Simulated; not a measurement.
Some values are withheld and marked by numbers in brackets.

Vibrations at V_Zn-H2 in ZnO (P6_3mc). The cell holds 97 atoms: 47 Zn, 48 O and 2 H. Its edges and angles: a = 11.360 Å, b = 11.360 Å, c = 10.586 Å, α = 90.0°, β = 90.0°, γ = 120.0°. It derives from ZnO (space group P6_3mc). Nearest the centre at fractional (0.500, 0.333, 0.499): H96 at 1.10 Å, H97 at 1.11 Å, O82 at 1.98 Å, O66 at 2.01 Å, O12 at 2.06 Å, O57 at 2.06 Å, Zn85 at 3.14 Å, Zn76 at 3.21 Å. The calculation used plane-wave PAW DFT, PBE; finite-displacement force constants among the atoms nearest to a defect, the others at rest, with cutoff 420 eV, 1×1×1 k-mesh, smearing width 0.01 eV, host energy dense -1943.42 eV/atom, host miss at planned k 0.00807133 eV/atom, planned k 1x1x1 Gamma-centred, sites displaced 6, PAW set soft 2, cell from the host's, relaxed in a run of its own. The atoms displaced is 6, the highest modes are [1] and the highest mode lies on are 2 H atoms, share 0.94. It took 1 run, 15 min in all on 4 threads of Arm Neoverse V2, shared host (the runs of this entry). One k-point samples the zone, so gaps and level spacings can miss the band edges. Limits: harmonic modes at zero temperature, the far atoms held, one cell of 97 atoms sampled at the zone centre, and PBE's own bond lengths, which move frequencies by a few per cent.

Q: Give the missing entries.

[1] highest modes (Zn47H2O48 (V_Zn-H2)): 3512, 3496, 980, 828 cm⁻¹. The highest mode among the displaced atoms lies at 3512 cm⁻¹, with a share of 0.94 on 2 H atoms.

[Hosts, paths, dates, database ids (printed as entryN), source tags and the programs' standing remarks are cut or masked in the printed files.]
